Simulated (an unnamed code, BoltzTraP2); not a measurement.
**Strain and the band edges of ScAgTe2 (invented, alpha-NaFeO2 type)**

Aim: how do the band edges of ScAgTe2 (invented, alpha-NaFeO2 type) move and split under small strains? The cell was relaxed beforehand at this level; its volume lies 18.9 % under that of the starting entry.

Method: DFT PBEsol, scalar-relativistic, plane waves, PAW, in the unnamed code.

## 1. Starting point

It takes space group R-3m (No. 166, trigonal). Conventional cell: a = 4.149 Å, b = 4.149 Å, c = 20.540 Å, α = 90.00°, β = 90.00°, γ = 120.00°. Nearest to Ag lie 6 Te at 2.96 Å. Nearest to Sc lie 6 Te at 2.93 Å. Nearest to Te lie 3 Sc at 2.93 Å and 3 Ag at 2.96 Å. Farther neighbours and most contacts between anions are not listed.

As a file:

```cif
data_structure
_symmetry_space_group_name_H-M 'R-3m:H'
_symmetry_Int_Tables_number 166
_cell_length_a 4.1495
_cell_length_b 4.1495
_cell_length_c 20.5404
_cell_angle_alpha 90.000
_cell_angle_beta 90.000
_cell_angle_gamma 120.000
_cell_volume 306.29
loop_
_atom_site_label
_atom_site_type_symbol
_atom_site_symmetry_multiplicity
_atom_site_Wyckoff_symbol
_atom_site_fract_x
_atom_site_fract_y
_atom_site_fract_z
_atom_site_occupancy
Ag1 Ag 3 a 0.00000 0.00000 0.00000 1
Sc1 Sc 3 b 0.66667 0.33333 0.83333 1
Te1 Te 6 c 0.33333 0.66667 0.91515 1
```

## 2. Tight relaxation

The runs that follow take small differences, which need a base closer to rest than an ordinary relaxation gives.

Input file input.yaml:

```yaml
crystal:
  lattice:
    - [2.0747495008, 1.1978571828, 6.8468103765]
    - [-2.0747495008, 1.1978571828, 6.8468103765]
    - [0.0, -2.3957143656, 6.8468103765]
  atoms:
    - { symbol: Ag, position: [1.0, 0.0, 0.0] }
    - { symbol: Sc, position: [0.5, 0.5, 0.5] }
    - { symbol: Te, position: [0.248478799, 0.248478799, 0.248478799] }
    - { symbol: Te, position: [0.751521201, 0.751521201, 0.751521201] }
kpoints:
  mp_grid: { grid: [12, 12, 12] }
hamiltonian:
  xc: pbesol
scf:
  occupations: { method: gaussian, width: 0.01 }
output:
  forces: true
  stress: true
  eigenvalues: true
relax:
  adjacent_minimum: "off"
  f_tol: 0.001
  max_steps: 60
  cell: { stress_tol: 0.01 }
```

Run with:

```
$ dft run input.yaml --threads 2 --pin off --max-ram 5120MiB --backend cpu --events-out ev --progress --plain --runs-dir out
```

Numbers of over 12 decimals in the logs are rounded to 6 here.

The program printed:

```text
[...]
cell:  # Å, volume = 102.0964 Å³
    - [2.074750, 1.197857, 6.8468103765]
    - [-2.074750, 1.197857, 6.8468103765]
    - [0.0, -2.395714, 6.8468103765]
  atoms:
    - { symbol: Ag, position: [1.0, 0.0, -5.551115123125783e-17] }
    - { symbol: Sc, position: [0.5, 0.5, 0.500000] }
    - { symbol: Te, position: [0.248478799, 0.248478799, 0.248479] }
    - { symbol: Te, position: [0.751521201, 0.751521201, 0.751521] }
[key lines of the parts left out:]
SCF converged after 10 iterations
Free energy (F): -23439.442679 eV
Fermi energy:    11.313582 eV
P = ⅓ Tr σ = 0.0047 GPa (0.047 kbar)
```

The job ended after 36 s (2 threads of Arm Neoverse V2, shared host; peak memory 0.79 GiB).

Little changed from the start: no atom moved by 0.005 Å and no cell edge by 0.1 %.

This step gave:

| Quantity | Value |
| --- | --- |
| free energy | -23439.4427 eV |
| pressure | 0.004707 GPa |
| energy per atom | -5859.8607 eV |
| volume per atom | 25.52 Å³ |
| VBM k | -0.5, -0.5, -0.5 |
| CBM k | 0, -0.5, -0.5 |
| gap on the ground-state mesh | 0.1082 eV |
| direct gap on the ground-state mesh | 0.7197 eV |

## 3. Curvature at the band edges

The curvature is taken from levels at small steps around each extremum, in 13 directions and at two step lengths.

input.yaml, the sections that differ from step 2:

```yaml
scf:
  occupations: { method: gaussian, width: 0.01 }
  n_extra_bands: 10
output:
  eigenvalues: true
  eigenstates:
    kpoints:
      - [0.0, -0.5, -0.5]
      - [0.002641653, -0.502641653, -0.5]
      - [0.001525159, -0.498474841, -0.503050318]
      - [0.00871763, -0.49128237, -0.49128237]
      - [0.002946381, -0.50078948, -0.502156901]
      - [0.00078948, -0.502946381, -0.497843099]
      - [0.008032226, -0.495703636, -0.493835705]
      - [-0.004296364, -0.508032226, -0.506164295]
      [... 204 more points cut here ...]
checkpoint:
  read: start.run
  write: ck
  compress: false
  write_wavefunctions: false
  write_every: 100000
# crystal, kpoints, hamiltonian: as in step 2
# relax: removed
```

The program printed:

```text
Warning: checkpoint.read: basis.xc_grid differs: saved 2, current 1 (points along each axis for each point of the dense box; where the key is left out runs that use forces, runs that use the stress, dielectric runs by a finite field, finite-displacement phonons, runs of phonons.displacement_patterns under a GGA or a meta-GGA, phonons by method: dfpt, dielectric runs by the response, runs on support functions, runs on [...]
[...]
--- Band table (eV; the first three rows and the last of 189) ---
  k-point 0: bands = [... 27 lower, 9.5042, 10.5202, 10.6246, 10.6246, 12.0230, 12.0230, 12.0667, 13.6159, ... 6 higher]
  k-point 1: bands = [... 27 lower, 9.4844, 10.1688, 10.5017, 10.7065, 12.0380, 12.1032, 12.1686, 13.5783, ... 6 higher]
  k-point 2: bands = [... 27 lower, 9.3548, 9.3948, 10.2962, 10.7341, 11.9354, 12.2052, 12.4510, 13.2090, ... 6 higher]
  k-point 188: bands = [... 27 lower, 9.0612, 9.0612, 11.2596, 11.2596, 11.9793, 11.9793, 12.2200, 13.7994, ... 6 higher]
[key lines of the parts left out:]
SCF converged after 6 iterations
Free energy (F): -23439.442681 eV
Fermi energy:    11.313582 eV
```

It took 26 s on 2 threads; peak memory 0.77 GiB; 52 s of CPU time.

This step gave:

| Quantity | Value |
| --- | --- |
| gap | 0.1082 eV |
| least direct gap at the extrema | 0.7197 eV |

Principal masses from central differences at 0.008 and 0.03 1/Å; none where several bands meet, where no mass tensor could be fitted or where the gap at the point is too small for a parabola. Band extrema:

| band | point | k1 | k2 | k3 | valleys in the zone | degeneracy | E - E_VBM (eV) | direct gap there (eV) | m1 (m_e) | m2 (m_e) | m3 (m_e) | DOS mass of one valley (m_e) | conductivity mass (m_e) | non-parabolicity (1/eV) |
| --- | --- | --- | --- | --- | --- | --- | --- | --- | --- | --- | --- | --- | --- | --- |
| conduction | F | 0 | -0.5 | -0.5 | 3 | 1 | 0.1082 | 1.294 | 0.306 | 1.12 | 1.3 | 0.765 | 0.609 | - |
| conduction | T | -0.5 | -0.5 | -0.5 | 1 | 2 | 0.7197 | 0.7197 | - | - | - | - | - | - |
| valence | T | -0.5 | -0.5 | -0.5 | 1 | 2 | 0 | 0.7197 | - | - | - | - | - | - |
| valence | Γ-S_0 0.26 | 0 | 0.0894 | -0.0894 | 6 | 1 | -0.3435 | 1.108 | 0.187 | 0.381 | 0.937 | 0.405 | 0.332 | - |

The refined gap is 0.108 eV, within a few meV of the value on the ground-state mesh. Spin–orbit coupling is left out, and with these heavy atoms it can move the edges and change the masses.

## 4. Strained cell: uniform, +0.5 %

Uniform scaling of the cell gives the volume potentials and the stiffness against it.

The cell differs from the one that the last finished run ended in (a 7.254 → 7.290 Å, b 7.254 → 7.290 Å, c 7.254 → 7.290 Å).

Input file input.yaml:

```yaml
crystal:
  lattice:
    - [2.0851232483, 1.2038464687, 6.8810444284]
    - [-2.0851232483, 1.2038464687, 6.8810444284]
    - [0.0, -2.4076929374, 6.8810444284]
  atoms:
    - { symbol: Ag, position: [1.0, 0.0, 0.0] }
    - { symbol: Sc, position: [0.5, 0.5, 0.5] }
    - { symbol: Te, position: [0.248478799, 0.248478799, 0.248478799] }
    - { symbol: Te, position: [0.751521201, 0.751521201, 0.751521201] }
kpoints:
  mp_grid: { grid: [9, 9, 9] }
hamiltonian:
  xc: pbesol
scf:
  occupations: { method: gaussian, width: 0.01 }
  n_extra_bands: 8
output:
  forces: true
  stress: true
  eigenvalues: true
  eigenstates:
    kpoints:
      - [0.0, 0.5, 0.5]
      - [0.5, 0.0, 0.5]
      - [0.5, 0.5, 0.0]
      - [0.5, 0.5, 0.5]
      - [0.5, 0.5, 0.5]
  write_potential: true
  volumetric_format: npy
relax:
  adjacent_minimum: "off"
  f_tol: 0.002
  max_steps: 30
```

The program printed:

```text
[...]
--- Relaxed structure (3 steps of the walk, 2 accepted, 0 SCFs on fresh bases) ---
  F+E_penalty+E_count = -23439.43737658 eV   max|allowed force component| = 1.497e-4 eV/Å
  atoms:
    - { symbol: Ag, position: [1.0, -5.551115123125783e-17, 0.0] }
    - { symbol: Sc, position: [0.5, 0.5, 0.5] }
    - { symbol: Te, position: [0.248233, 0.248233, 0.248233] }
    - { symbol: Te, position: [0.751767, 0.751767, 0.751767] }
[key lines of the parts left out:]
SCF converged after 6 iterations
Free energy (F): -23439.437377 eV
Fermi energy:    11.075638 eV
P = ⅓ Tr σ = -0.8843 GPa (-8.843 kbar)
```

Wall time 23 s (2 threads); peak memory 0.57 GiB; 46 s of CPU time.

The steps of the relaxation:

| step | energy less that of the first step (eV) | largest force component (eV/Å) |
| --- | --- | --- |
| 1 | 0.0000 | 0.0362 |
| 2 | 0.0001 | 0.0457 |
| 3 | -0.0002 | 0.0001 |

Relaxation step 2 was tried and not accepted.

Forces are held to the 12 operations that the run works with; a distortion that breaks them can't arise in this run.

Final coordinates:

```xyz
4
Lattice="2.0851 1.2038 6.8810 -2.0851 1.2038 6.8810 0.0000 -2.4077 6.8810" Properties=species:S:1:pos:R:3 pbc="T T T"
Ag    2.0851    1.2038    6.8810
Sc    0.0000    0.0000   10.3216
Te    0.0000    0.0000    5.1243
Te    0.0000    0.0000   15.5188
```

From the run's Fermi level; bands 1 to 31 are filled. Levels at the listed points:

| k1 | k2 | k3 | band 29 (eV) | band 30 (eV) | band 31 (eV) | band 32 (eV) | band 33 (eV) | band 34 (eV) |
| --- | --- | --- | --- | --- | --- | --- | --- | --- |
| 0 | 0.5 | 0.5 | -2.351 | -1.597 | -1.244 | 0.0658 | 0.8818 | 1.404 |
| 0.5 | 0 | 0.5 | -2.351 | -1.597 | -1.244 | 0.0658 | 0.8818 | 1.404 |
| 0.5 | 0.5 | 0 | -2.351 | -1.597 | -1.244 | 0.0658 | 0.8818 | 1.404 |
| 0.5 | 0.5 | 0.5 | -2.236 | -0.084 | -0.084 | 0.659 | 0.659 | 0.8969 |
| 0.5 | 0.5 | 0.5 | -2.236 | -0.084 | -0.084 | 0.659 | 0.659 | 0.8969 |

The pressure is -0.88 GPa.

## 5. Strained cell: uniform, -0.5 %

The opposite sign, so that central differences cancel the even orders.

The cell differs from the one that the last finished run ended in (a 7.290 → 7.218 Å, b 7.290 → 7.218 Å, c 7.290 → 7.218 Å).

Changes to input.yaml since step 4:

```diff
@@ -2,5 +2,5 @@
   lattice:
-    - [2.0851232483, 1.2038464687, 6.8810444284]
-    - [-2.0851232483, 1.2038464687, 6.8810444284]
-    - [0.0, -2.4076929374, 6.8810444284]
+    - [2.0643757533, 1.1918678969, 6.8125763246]
+    - [-2.0643757533, 1.1918678969, 6.8125763246]
+    - [0.0, -2.3837357938, 6.8125763246]
   atoms:
```

The program printed:

```text
[...]
Crystal: 4 atoms, lattice volume = 100.573 Å³
Basis set: ecut = 420 eV, 1925 PW (Γ), FFT grids on a1−a2, a2, −a2+a3, exchange–correlation on 60×100×60 points (8 copies of the dense FFT grid, shifted against one another)
Bands: 39, of which v1, the nominal top of the filled ones, is band 31 counted from 1 (30 counted from 0)
Symmetry: 12 space group operations
[...]
--- Relaxed structure (3 steps of the walk, 2 accepted, 0 SCFs on fresh bases) ---
  F+E_penalty+E_count = -23439.43696153 eV   max|allowed force component| = 1.359e-4 eV/Å
  atoms:
    - { symbol: Ag, position: [1.0, 5.551115123125783e-17, 0.0] }
    - { symbol: Sc, position: [0.5, 0.5, 0.5] }
    - { symbol: Te, position: [0.248688, 0.248688, 0.248688] }
    - { symbol: Te, position: [0.751312, 0.751312, 0.751312] }
[key lines of the parts left out:]
SCF converged after 6 iterations
Free energy (F): -23439.436962 eV
Fermi energy:    11.574011 eV
P = ⅓ Tr σ = 0.9829 GPa (9.829 kbar)
```

The job ended after 23 s (2 threads; peak memory 0.56 GiB).

No atom moved by 0.005 Å in the relaxation.

From the run's Fermi level; bands 1 to 31 are filled. Levels at the listed points:

| k1 | k2 | k3 | band 29 (eV) | band 30 (eV) | band 31 (eV) | band 32 (eV) | band 33 (eV) | band 34 (eV) |
| --- | --- | --- | --- | --- | --- | --- | --- | --- |
| 0 | 0.5 | 0.5 | -2.427 | -1.618 | -1.254 | 0.0236 | 0.9144 | 1.444 |
| 0.5 | 0 | 0.5 | -2.427 | -1.618 | -1.254 | 0.0236 | 0.9144 | 1.444 |
| 0.5 | 0.5 | 0 | -2.427 | -1.618 | -1.254 | 0.0236 | 0.9144 | 1.444 |
| 0.5 | 0.5 | 0.5 | -2.289 | -0.0409 | -0.0409 | 0.6523 | 0.6523 | 0.897 |
| 0.5 | 0.5 | 0.5 | -2.289 | -0.0409 | -0.0409 | 0.6523 | 0.6523 | 0.897 |

The pressure is 0.98 GPa.

## 6. Strained cell: along x, +0.5 %

A stretch along x gives the potentials and stresses for that axis.

The cell differs from the one that the last finished run ended in (a 7.218 → 7.257 Å, b 7.218 → 7.257 Å, c 7.218 → 7.254 Å).

Changes to input.yaml since step 5:

```diff
@@ -2,5 +2,5 @@
   lattice:
-    - [2.0643757533, 1.1918678969, 6.8125763246]
-    - [-2.0643757533, 1.1918678969, 6.8125763246]
-    - [0.0, -2.3837357938, 6.8125763246]
+    - [2.0851232483, 1.1978571828, 6.8468103765]
+    - [-2.0851232483, 1.1978571828, 6.8468103765]
+    - [0.0, -2.3957143656, 6.8468103765]
   atoms:
```

The program printed:

```text
[...]
Crystal: 4 atoms, lattice volume = 102.607 Å³
Basis set: ecut = 420 eV, 1965 PW (Γ), FFT grids on a1−a2, a2, −a2+a3, exchange–correlation on 60×100×60 points (8 copies of the dense FFT grid, shifted against one another)
Bands: 39, of which v1, the nominal top of the filled ones, is band 31 counted from 1 (30 counted from 0)
Symmetry: 4 space group operations
[...]
--- Relaxed structure (3 steps of the walk, 2 accepted, 0 SCFs on fresh bases) ---
  F+E_penalty+E_count = -23439.44089564 eV   max|allowed force component| = 1.635e-3 eV/Å
  atoms:
    - { symbol: Ag, position: [1.0, -5.551115123125783e-17, 5.551115123125783e-17] }
    - { symbol: Sc, position: [0.5, 0.5, 0.5] }
    - { symbol: Te, position: [0.248248, 0.248248, 0.248742] }
    - { symbol: Te, position: [0.751752, 0.751752, 0.751258] }
[key lines of the parts left out:]
SCF converged after 6 iterations
Free energy (F): -23439.440896 eV
Fermi energy:    11.244772 eV
P = ⅓ Tr σ = -0.2969 GPa (-2.969 kbar)
```

Run time: 53 s. Hardware: 2 threads; peak memory 0.82 GiB.

Hardly anything moved in the relaxation; the energy changed by under 0.2 meV an atom.

From the run's Fermi level; bands 1 to 31 are filled. Levels at the listed points:

| k1 | k2 | k3 | band 29 (eV) | band 30 (eV) | band 31 (eV) | band 32 (eV) | band 33 (eV) | band 34 (eV) |
| --- | --- | --- | --- | --- | --- | --- | --- | --- |
| 0 | 0.5 | 0.5 | -2.376 | -1.602 | -1.248 | 0.0491 | 0.8958 | 1.406 |
| 0.5 | 0 | 0.5 | -2.376 | -1.602 | -1.248 | 0.0491 | 0.8958 | 1.406 |
| 0.5 | 0.5 | 0 | -2.417 | -1.621 | -1.245 | 0.0632 | 0.8663 | 1.41 |
| 0.5 | 0.5 | 0.5 | -2.256 | -0.0931 | -0.0665 | 0.6406 | 0.6578 | 0.8892 |
| 0.5 | 0.5 | 0.5 | -2.256 | -0.0931 | -0.0665 | 0.6406 | 0.6578 | 0.8892 |

## 7. Strained cell: along x, -0.5 %

The opposite sign, so that central differences cancel the even orders.

The cell differs from the one that the last finished run ended in (γ 33.4 → 33.1°; other edges change by under 0.2 %).

Changes to input.yaml since step 6:

```diff
@@ -2,4 +2,4 @@
   lattice:
-    - [2.0851232483, 1.1978571828, 6.8468103765]
-    - [-2.0851232483, 1.1978571828, 6.8468103765]
+    - [2.0643757533, 1.1978571828, 6.8468103765]
+    - [-2.0643757533, 1.1978571828, 6.8468103765]
     - [0.0, -2.3957143656, 6.8468103765]
```

The program printed:

```text
[...]
Crystal: 4 atoms, lattice volume = 101.586 Å³
Basis set: ecut = 420 eV, 1937 PW (Γ), FFT grids on a1−a2, a2, −a2+a3, exchange–correlation on 60×100×60 points (8 copies of the dense FFT grid, shifted against one another)
Bands: 39, of which v1, the nominal top of the filled ones, is band 31 counted from 1 (30 counted from 0)
Symmetry: 4 space group operations
[...]
--- Relaxed structure (3 steps of the walk, 3 accepted, 0 SCFs on fresh bases) ---
  F+E_penalty+E_count = -23439.44078106 eV   max|allowed force component| = 9.037e-4 eV/Å
  atoms:
    - { symbol: Ag, position: [1.000000, -1.1102230246251565e-16, -5.551115123125783e-17] }
    - { symbol: Sc, position: [0.500000, 0.500000, 0.500000] }
    - { symbol: Te, position: [0.248717, 0.248717, 0.248155] }
    - { symbol: Te, position: [0.751283, 0.751283, 0.751845] }
[key lines of the parts left out:]
SCF converged after 6 iterations
Free energy (F): -23439.440781 eV
Fermi energy:    11.407475 eV
P = ⅓ Tr σ = 0.3307 GPa (3.307 kbar)
```

Wall time 52 s (2 threads); peak memory 0.82 GiB.

Hardly anything moved in the relaxation; the energy changed by under 0.2 meV an atom.

From the run's Fermi level; bands 1 to 31 are filled. Levels at the listed points:

| k1 | k2 | k3 | band 29 (eV) | band 30 (eV) | band 31 (eV) | band 32 (eV) | band 33 (eV) | band 34 (eV) |
| --- | --- | --- | --- | --- | --- | --- | --- | --- |
| 0 | 0.5 | 0.5 | -2.406 | -1.619 | -1.256 | 0.0341 | 0.8926 | 1.434 |
| 0.5 | 0 | 0.5 | -2.406 | -1.619 | -1.256 | 0.0341 | 0.8926 | 1.434 |
| 0.5 | 0.5 | 0 | -2.366 | -1.598 | -1.259 | 0.0194 | 0.9232 | 1.431 |
| 0.5 | 0.5 | 0.5 | -2.253 | -0.0657 | -0.0376 | 0.6469 | 0.665 | 0.8974 |
| 0.5 | 0.5 | 0.5 | -2.253 | -0.0657 | -0.0376 | 0.6469 | 0.665 | 0.8974 |

## 8. Strained cell: along z, +0.5 %

A stretch along z gives the potentials and stresses for that axis.

The cell differs from the one that the last finished run ended in (a 7.251 → 7.286 Å, b 7.251 → 7.286 Å, c 7.254 → 7.286 Å).

Changes to input.yaml since step 7:

```diff
@@ -2,5 +2,5 @@
   lattice:
-    - [2.0643757533, 1.1978571828, 6.8468103765]
-    - [-2.0643757533, 1.1978571828, 6.8468103765]
-    - [0.0, -2.3957143656, 6.8468103765]
+    - [2.0747495008, 1.1978571828, 6.8810444284]
+    - [-2.0747495008, 1.1978571828, 6.8810444284]
+    - [0.0, -2.3957143656, 6.8810444284]
   atoms:
```

The program printed:

```text
[...]
Crystal: 4 atoms, lattice volume = 102.607 Å³
Basis set: ecut = 420 eV, 1967 PW (Γ), FFT grids on a1−a2, a2, −a2+a3, exchange–correlation on 60×100×60 points (8 copies of the dense FFT grid, shifted against one another)
Bands: 39, of which v1, the nominal top of the filled ones, is band 31 counted from 1 (30 counted from 0)
Symmetry: 12 space group operations
[...]
--- Relaxed structure (3 steps of the walk, 2 accepted, 0 SCFs on fresh bases) ---
  F+E_penalty+E_count = -23439.44099523 eV   max|allowed force component| = 3.946e-5 eV/Å
  atoms:
    - { symbol: Ag, position: [1.0, 0.0, 0.0] }
    - { symbol: Sc, position: [0.5, 0.5, 0.5] }
    - { symbol: Te, position: [0.248353, 0.248353, 0.248353] }
    - { symbol: Te, position: [0.751647, 0.751647, 0.751647] }
[key lines of the parts left out:]
SCF converged after 6 iterations
Free energy (F): -23439.440995 eV
Fermi energy:    11.238275 eV
P = ⅓ Tr σ = -0.2880 GPa (-2.880 kbar)
```

The job ended after 23 s (2 threads; peak memory 0.57 GiB).

From the run's Fermi level; bands 1 to 31 are filled. Levels at the listed points:

| k1 | k2 | k3 | band 29 (eV) | band 30 (eV) | band 31 (eV) | band 32 (eV) | band 33 (eV) | band 34 (eV) |
| --- | --- | --- | --- | --- | --- | --- | --- | --- |
| 0 | 0.5 | 0.5 | -2.356 | -1.602 | -1.256 | 0.0397 | 0.8963 | 1.428 |
| 0.5 | 0 | 0.5 | -2.356 | -1.602 | -1.256 | 0.0397 | 0.8963 | 1.428 |
| 0.5 | 0.5 | 0 | -2.356 | -1.602 | -1.256 | 0.0397 | 0.8963 | 1.428 |
| 0.5 | 0.5 | 0.5 | -2.236 | -0.0581 | -0.0581 | 0.6639 | 0.6639 | 0.903 |
| 0.5 | 0.5 | 0.5 | -2.236 | -0.0581 | -0.0581 | 0.6639 | 0.6639 | 0.903 |

(Continued in part 2 of 2.)

[Launcher and loader lines and one remark on files are left out of these logs.]

[Logs are printed without paths, hosts, clocks, repeated set-up lines and the standing remarks that a program may print on its own settings, such as how far it seeks lower states.]

[Hosts, paths, dates, database ids (printed as entryN), source tags and the programs' standing remarks are cut or masked in the printed files.]
